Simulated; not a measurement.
## A breaking trace: apex to apex contact, between Pb (111) faces with pyramids

Wanted: the geometry, energy and conductance at each step of a pull.

Calculated with an electronic-structure code; DFT PBE, plane waves, PAW; relaxation of a junction, electrodes held but for their tips, in the first sound run; inputs show where later runs differ.

**1. The starting structure**

The cell holds 62 atoms: 62 Pb. Cell: a = 10.670 Å, b = 10.670 Å, c = 28.931 Å, α = 90.0°, β = 90.0°, γ = 60.0°. Electrodes: Pb (111) 3x3 face with a four-atom pyramid; the apex atoms were set 3.201 Å apart. Regions: lower lead, 31 atoms (31 Pb); upper lead, 31 atoms (31 Pb). The structure is stacked along c, and the current runs across the ab planes.

**2. Relaxation of the scattering region, displacement 0 Å**

The electrodes' tips relax, while 54 atoms stay at the lead's spacing, so that the ends still repeat as a lead.

Input file input.yaml:

```yaml
crystal:
  lattice:
    - [10.6702413281, 0.0, 0.0]
    - [5.3351206641, 9.2407000546, 0.0]
    - [0.0, 0.0, 28.9311490251]
  atoms:
    - { symbol: Pb, position: [0.722222222, 0.722222222, 0.0] }
    - { symbol: Pb, position: [0.722222222, 0.055555556, 0.0] }
    - { symbol: Pb, position: [0.722222222, 0.388888889, 0.0] }
    - { symbol: Pb, position: [0.055555556, 0.722222222, 0.0] }
    - { symbol: Pb, position: [0.055555556, 0.055555556, 0.0] }
    - { symbol: Pb, position: [0.055555556, 0.388888889, 0.0] }
    - { symbol: Pb, position: [0.388888889, 0.722222222, 0.0] }
    - { symbol: Pb, position: [0.388888889, 0.055555556, 0.0] }
    - { symbol: Pb, position: [0.388888889, 0.388888889, 0.0] }
    - { symbol: Pb, position: [0.833333333, 0.833333333, 0.100378725] }
    - { symbol: Pb, position: [0.833333333, 0.166666667, 0.100378725] }
    - { symbol: Pb, position: [0.833333333, 0.5, 0.100378725] }
    - { symbol: Pb, position: [0.166666667, 0.833333333, 0.100378725] }
    - { symbol: Pb, position: [0.166666667, 0.166666667, 0.100378725] }
    - { symbol: Pb, position: [0.166666667, 0.5, 0.100378725] }
    - { symbol: Pb, position: [0.5, 0.833333333, 0.100378725] }
    - { symbol: Pb, position: [0.5, 0.166666667, 0.100378725] }
    - { symbol: Pb, position: [0.5, 0.5, 0.100378725] }
    - { symbol: Pb, position: [0.944444444, 0.944444444, 0.20075745] }
    - { symbol: Pb, position: [0.944444444, 0.277777778, 0.20075745] }
    - { symbol: Pb, position: [0.944444444, 0.611111111, 0.20075745] }
    - { symbol: Pb, position: [0.277777778, 0.944444444, 0.20075745] }
    - { symbol: Pb, position: [0.277777778, 0.277777778, 0.20075745] }
    - { symbol: Pb, position: [0.277777778, 0.611111111, 0.20075745] }
    - { symbol: Pb, position: [0.611111111, 0.944444444, 0.20075745] }
    - { symbol: Pb, position: [0.611111111, 0.277777778, 0.20075745] }
    - { symbol: Pb, position: [0.611111111, 0.611111111, 0.20075745] }
    - { symbol: Pb, position: [0.388888889, 0.388888889, 0.301136175] }
    - { symbol: Pb, position: [0.722222222, 0.388888889, 0.301136175] }
    - { symbol: Pb, position: [0.388888889, 0.722222222, 0.301136175] }
    - { symbol: Pb, position: [0.5, 0.5, 0.39448839] }
    - { symbol: Pb, position: [0.5, 0.5, 0.505132885] }
    - { symbol: Pb, position: [0.611111111, 0.611111111, 0.5984851] }
    - { symbol: Pb, position: [0.277777778, 0.611111111, 0.5984851] }
    - { symbol: Pb, position: [0.611111111, 0.277777778, 0.5984851] }
    - { symbol: Pb, position: [0.388888889, 0.388888889, 0.698863825] }
    - { symbol: Pb, position: [0.388888889, 0.722222222, 0.698863825] }
    - { symbol: Pb, position: [0.388888889, 0.055555556, 0.698863825] }
    - { symbol: Pb, position: [0.722222222, 0.388888889, 0.698863825] }
    - { symbol: Pb, position: [0.722222222, 0.722222222, 0.698863825] }
    - { symbol: Pb, position: [0.722222222, 0.055555556, 0.698863825] }
    - { symbol: Pb, position: [0.055555556, 0.388888889, 0.698863825] }
    - { symbol: Pb, position: [0.055555556, 0.722222222, 0.698863825] }
    - { symbol: Pb, position: [0.055555556, 0.055555556, 0.698863825] }
    - { symbol: Pb, position: [0.5, 0.5, 0.79924255] }
    - { symbol: Pb, position: [0.5, 0.833333333, 0.79924255] }
    - { symbol: Pb, position: [0.5, 0.166666667, 0.79924255] }
    - { symbol: Pb, position: [0.833333333, 0.5, 0.79924255] }
    - { symbol: Pb, position: [0.833333333, 0.833333333, 0.79924255] }
    - { symbol: Pb, position: [0.833333333, 0.166666667, 0.79924255] }
    - { symbol: Pb, position: [0.166666667, 0.5, 0.79924255] }
    - { symbol: Pb, position: [0.166666667, 0.833333333, 0.79924255] }
    - { symbol: Pb, position: [0.166666667, 0.166666667, 0.79924255] }
    - { symbol: Pb, position: [0.611111111, 0.611111111, 0.899621275] }
    - { symbol: Pb, position: [0.611111111, 0.944444444, 0.899621275] }
    - { symbol: Pb, position: [0.611111111, 0.277777778, 0.899621275] }
    - { symbol: Pb, position: [0.944444444, 0.611111111, 0.899621275] }
    - { symbol: Pb, position: [0.944444444, 0.944444444, 0.899621275] }
    - { symbol: Pb, position: [0.944444444, 0.277777778, 0.899621275] }
    - { symbol: Pb, position: [0.277777778, 0.611111111, 0.899621275] }
    - { symbol: Pb, position: [0.277777778, 0.944444444, 0.899621275] }
    - { symbol: Pb, position: [0.277777778, 0.277777778, 0.899621275] }
kpoints:
  mp_grid: { grid: [2, 2, 1] }
scf:
  occupations: { method: fermi_dirac, width: 0.1 }
hamiltonian:
  xc: pbe
relax:
  constraints:
    - { sites: [0, 1, 2, 3, 4, 5, 6, 7, 8, 9, 10, 11, 12, 13, 14, 15, 16, 17, 18, 19, 20, 21, 22, 23, 24, 25, 26, 35, 36, 37, 38, 39, 40, 41, 42, 43, 44, 45, 46, 47, 48, 49, 50, 51, 52, 53, 54, 55, 56, 57, 58, 59, 60, 61] }
  f_tol: 0.05
  max_steps: 45
```

On the command line:

```sh
dft run input.yaml --threads 16 --pin off --max-ram 61440MiB --backend cuda --events-out ev --progress --plain --runs-dir out --max-vram 78GiB
```

Numbers of over 12 decimals in the logs are rounded to 6 here.

Log:

```text
Engine: dft, aarch64-unknown-linux-gnu
Pseudopotentials: kind: paw
Pseudopotential: Pb, paw, valence charge 14, recommended cutoff 420 eV (normal), Pb.paw
Functional definition: PBE
  parameter kappa = 0.804
  parameter beta = 0.066725
  exchange = pbe_x(kappa = kappa, mu = beta*pi^2/3)
  correlation = pbe_c(beta = beta)
[...]
Crystal: 62 atoms, lattice volume = 2852.626 Å³
Basis set: ecut = 420 eV, 55843 PW (Γ), exchange–correlation on 144×144×400 points (8 copies of the dense FFT grid, shifted against one another)
Bands: 521, of which v1, the nominal top of the filled ones, is band 434 counted from 1 (433 counted from 0)
Symmetry: 12 space group operations
Space group: P-3m1 (ITA 164), of the structure as read, at distance tolerance 1.4e-4 Å
k-points: 2 of 4
Non-local potential: Pb, projectors of the file, l = 0: 2, l = 1: 2, l = 2: 2, l = 3: 2
PAW form: soft (Blöchl's): semilocal exchange-correlation on the pseudo side does not see the compensation charge
PAW one-centre angular grid: Pb, 590 points (default); XC on 64 Gauss nodes
Initial density: superposition of atomic densities (neutral atoms: chi_scale 0, normalization atom), corrected by the library's trained network
Initial wavefunctions: pseudopotential atomic-orbital guess
[...]
Functional: x = pbe(κ = 0.804, μ = 0.219515), c = pbe(β = 0.066725)
SCF iter   1: F=—  HF=-738190.632417 eV  |F-HF|=—  |Δ(HF+E_count)|=         —  Δρ=2.53e-3  dr2=7.70e0  ethr=1.77e-3  ⟨swp⟩=7.0  Hψ=4105  notcnv=0  defer=2
preconditioner: auto → LDOS  [metal: Δε(μ)=0.044 eV  Ē_g=15.515 eV  σ=0.100 eV  W_gap=0.11  n_scr=548 (ndim 8)  ℏωp=20.5 eV  f_vac=0.265  D(μ)=42.60/eV (n_scr^D=212)  β→1.0]
SCF iter   2: F=—  HF=-738190.423221 eV  |F-HF|=—  |Δ(HF+E_count)|=   2.09e-1  Δρ=8.03e-4  dr2=1.44e-1  ethr=8.87e-4  ⟨swp⟩=2.0  Hψ=1232  notcnv=0  defer=10
[...]
SCF iter   6: F=-738190.424480 eV  HF=-738190.424483 eV  |F-HF|=3.49e-6  |Δ(HF+E_count)|=   2.15e-6  Δρ=1.13e-5  dr2=7.02e-6  ethr=6.58e-9  ⟨swp⟩=1.0  Hψ=3316  notcnv=0
SCF 1 converged in 6 iterations: F = -738190.424480 eV  dr2 = 7.02e-6
  greatest PAW one-centre occupation: 0.979 electrons in one spin orbital (limit 2), on the Pb atom at site 29 (counted from 0), in its partial waves of l = 2
relax step   1: F+E_penalty+E_count = -738190.42447990 eV  Δ(F+E_penalty+E_count) = +0.000e0 eV  max|allowed force component| = 7.954e-1 eV/Å  Δτ_max = 0.0000 Å  (6 SCF iters, dr2 threshold 6.25e-5 eV, accepted)
[...]
iter 1 solved again at ethr=4.95e-5 eV; its pass at ethr=3.10e-3 eV (dr2=4.30e-1 eV) is discarded
SCF iter   1: F=—  HF=-738190.923727 eV  |F-HF|=—  |Δ(HF+E_count)|=         —  Δρ=1.35e-3  dr2=4.32e-1  ethr=4.95e-5  ⟨swp⟩=1.0  Hψ=3720  notcnv=0  defer=7
preconditioner: auto → LDOS  [metal: Δε(μ)=0.009 eV  Ē_g=15.546 eV  σ=0.100 eV  W_gap=0.02  n_scr=548 (ndim 8)  ℏωp=20.5 eV  f_vac=0.269  D(μ)=45.86/eV (n_scr^D=224)  β→1.0]
SCF iter   2: F=—  HF=-738190.885897 eV  |F-HF|=—  |Δ(HF+E_count)|=   3.78e-2  Δρ=4.27e-4  dr2=2.98e-2  ethr=4.95e-5  ⟨swp⟩=2.0  Hψ=1106  notcnv=0  defer=7
[...]
SCF iter   6: F=-738190.885572 eV  HF=-738190.885576 eV  |F-HF|=3.85e-6  |Δ(HF+E_count)|=   1.44e-5  Δρ=7.14e-6  dr2=5.26e-6  ethr=4.56e-9  ⟨swp⟩=3.0  Hψ=3531  notcnv=0
SCF 2 converged in 6 iterations: F = -738190.885572 eV  dr2 = 5.26e-6
  greatest PAW one-centre occupation: 0.979 electrons in one spin orbital (limit 2), on the Pb atom at site 31 (counted from 0), in its partial waves of l = 2
relax step   2: F+E_penalty+E_count = -738190.88557218 eV  Δ(F+E_penalty+E_count) = -4.611e-1 eV  max|allowed force component| = 4.980e-1 eV/Å  Δτ_max = 0.1448 Å  (6 SCF iters, dr2 threshold 3.95e-5 eV, accepted)
[...]
SCF iter   1: F=—  HF=-738191.019233 eV  |F-HF|=—  |Δ(HF+E_count)|=         —  Δρ=1.04e-3  dr2=8.41e-2  ethr=2.72e-4  ⟨swp⟩=5.5  Hψ=2725  notcnv=0  defer=16
[...]
SCF iter   6: F=-738191.010756 eV  HF=-738191.010756 eV  |F-HF|=2.50e-7  |Δ(HF+E_count)|=   1.60e-6  Δρ=4.39e-6  dr2=1.10e-6  ethr=1.79e-9  ⟨swp⟩=5.0  Hψ=3063  notcnv=0
SCF 3 converged in 6 iterations: F = -738191.010756 eV  dr2 = 1.10e-6
relax step   3: F+E_penalty+E_count = -738191.01075576 eV  Δ(F+E_penalty+E_count) = -1.252e-1 eV  max|allowed force component| = 3.377e-1 eV/Å  Δτ_max = 0.1518 Å  (6 SCF iters, dr2 threshold 1.55e-5 eV, accepted)
[...]
relax step   4: F+E_penalty+E_count = -738191.10278224 eV  Δ(F+E_penalty+E_count) = -9.203e-2 eV  max|allowed force component| = 1.911e-1 eV/Å  Δτ_max = 0.1950 Å  (5 SCF iters, dr2 threshold 4.47e-5 eV, accepted)
[...]
relax step   5: F+E_penalty+E_count = -738191.12713501 eV  Δ(F+E_penalty+E_count) = -2.435e-2 eV  max|allowed force component| = 8.239e-2 eV/Å  Δτ_max = 0.0833 Å  (5 SCF iters, dr2 threshold 1.17e-5 eV, accepted)
[...]
SCF 6 converged in 6 iterations: F = -738191.129317 eV  dr2 = 1.53e-8
relax step   6: F+E_penalty+E_count = -738191.12931728 eV  Δ(F+E_penalty+E_count) = -2.182e-3 eV  max|allowed force component| = 1.171e-2 eV/Å  Δτ_max = 0.0281 Å  (6 SCF iters, accepted)
SCF converged after 6 iterations
[...]
atom  61  Pb    -0.00000000    -0.00596512    -0.02169140
  atom  62  Pb     0.00516595     0.00298256    -0.02169140
  max |Σ_I F_I| component: 2.01e-16 eV/Å
--- Relaxed structure (6 steps of the walk, 6 accepted, 0 SCFs on fresh bases) ---
  F+E_penalty+E_count = -738191.12931728 eV   max|allowed force component| = 1.171e-2 eV/Å
  atoms:
    - { symbol: Pb, position: [0.722222222, 0.722222, 0.0] }
    - { symbol: Pb, position: [0.722222, 0.055555556, 0.0] }
    - { symbol: Pb, position: [0.722222222, 0.388889, 0.0] }
    - { symbol: Pb, position: [0.055556, 0.722222, 0.0] }
    - { symbol: Pb, position: [0.055556, 0.055556, 0.0] }
    - { symbol: Pb, position: [0.055556, 0.388889, 0.0] }
    - { symbol: Pb, position: [0.388888889, 0.722222, 0.0] }
    - { symbol: Pb, position: [0.388889, 0.055556, 0.0] }
    - { symbol: Pb, position: [0.388889, 0.388889, 0.0] }
    - { symbol: Pb, position: [0.833333, 0.833333, 0.100378725] }
    - { symbol: Pb, position: [0.833333333, 0.166667, 0.100378725] }
    - { symbol: Pb, position: [0.833333, 0.5, 0.100378725] }
    - { symbol: Pb, position: [0.166667, 0.833333, 0.100378725] }
    - { symbol: Pb, position: [0.166667, 0.166667, 0.100378725] }
    - { symbol: Pb, position: [0.166666667, 0.500000, 0.100378725] }
    - { symbol: Pb, position: [0.500000, 0.833333333, 0.100378725] }
    - { symbol: Pb, position: [0.5, 0.166667, 0.100378725] }
    - { symbol: Pb, position: [0.5, 0.500000, 0.100378725] }
    - { symbol: Pb, position: [0.944444, 0.944444, 0.20075745] }
    - { symbol: Pb, position: [0.944444, 0.277777778, 0.20075745] }
    - { symbol: Pb, position: [0.944444, 0.611111, 0.20075745] }
    - { symbol: Pb, position: [0.277778, 0.944444444, 0.20075745] }
    - { symbol: Pb, position: [0.277778, 0.277777778, 0.20075745] }
    - { symbol: Pb, position: [0.277777778, 0.611111, 0.20075745] }
    - { symbol: Pb, position: [0.611111, 0.944444, 0.20075745] }
    - { symbol: Pb, position: [0.611111, 0.277777778, 0.20075745] }
    - { symbol: Pb, position: [0.611111, 0.611111, 0.20075745] }
    - { symbol: Pb, position: [0.393259, 0.393259, 0.293992] }
    - { symbol: Pb, position: [0.713481, 0.393259, 0.293992] }
    - { symbol: Pb, position: [0.393259, 0.713481, 0.293992] }
    - { symbol: Pb, position: [0.5, 0.500000, 0.377007] }
    - { symbol: Pb, position: [0.5, 0.500000, 0.522614] }
    - { symbol: Pb, position: [0.606741, 0.606741, 0.605629] }
    - { symbol: Pb, position: [0.286519, 0.606741, 0.605629] }
    - { symbol: Pb, position: [0.606741, 0.286519, 0.605629] }
    - { symbol: Pb, position: [0.388889, 0.388889, 0.698863825] }
    - { symbol: Pb, position: [0.388888889, 0.722222, 0.698863825] }
    - { symbol: Pb, position: [0.388889, 0.055556, 0.698863825] }
    - { symbol: Pb, position: [0.722222222, 0.388889, 0.698863825] }
    - { symbol: Pb, position: [0.722222222, 0.722222, 0.698863825] }
[...]
- { symbol: Pb, position: [0.166666667, 0.500000, 0.79924255] }
    - { symbol: Pb, position: [0.166667, 0.833333, 0.79924255] }
    - { symbol: Pb, position: [0.166667, 0.166667, 0.79924255] }
    - { symbol: Pb, position: [0.611111, 0.611111, 0.899621275] }
    - { symbol: Pb, position: [0.611111, 0.944444, 0.899621275] }
    - { symbol: Pb, position: [0.611111, 0.277777778, 0.899621275] }
    - { symbol: Pb, position: [0.944444, 0.611111, 0.899621275] }
    - { symbol: Pb, position: [0.944444, 0.944444, 0.899621275] }
    - { symbol: Pb, position: [0.944444, 0.277777778, 0.899621275] }
    - { symbol: Pb, position: [0.277777778, 0.611111, 0.899621275] }
    - { symbol: Pb, position: [0.277778, 0.944444444, 0.899621275] }
    - { symbol: Pb, position: [0.277778, 0.277777778, 0.899621275] }
```

Elapsed: 5.8 s, on 1 × NVIDIA GB200 with 16 threads of Arm Neoverse V2, shared host; peak memory 1.7 GiB.

Relaxation path:

```
step  energy less that of the first step (eV)  largest force component (eV/Å)
   1                                   0.0000                          0.7954
   2                                  -0.4611                          0.4980
   3                                  -0.5863                          0.3377
   4                                  -0.6783                          0.1911
   5                                  -0.7027                          0.0824
   6                                  -0.7048                          0.0117
```

Forces are held to the 12 operations that the run works with; a distortion that breaks them can't arise in this run.

The atoms that moved most (Å):

```
atom      dx      dy      dz  length
Pb31   0.000   0.000  -0.506   0.506
Pb32   0.000   0.000   0.506   0.506
Pb34   0.070  -0.040   0.207   0.222
Pb35   0.000   0.081   0.207   0.222
Pb33  -0.070  -0.040   0.207   0.222
Pb29  -0.070   0.040  -0.207   0.222
Pb30   0.000  -0.081  -0.207   0.222
Pb28   0.070   0.040  -0.207   0.222
```

This step gave:

```yaml
energy_at_zero_smearing: -738190.4347 eV
```

The largest force component on a free atom ends at 0.012 eV/Å, under the limit of 0.05. The apex atoms end 4.21 Å apart.

[end of part 1 of 7]

[Logs are printed without paths, hosts, clocks, repeated set-up lines and the standing remarks that a program may print on its own settings, such as how far it seeks lower states.]

[Hosts, paths, dates, database ids (printed as entryN), source tags and the programs' standing remarks are cut or masked in the printed files.]
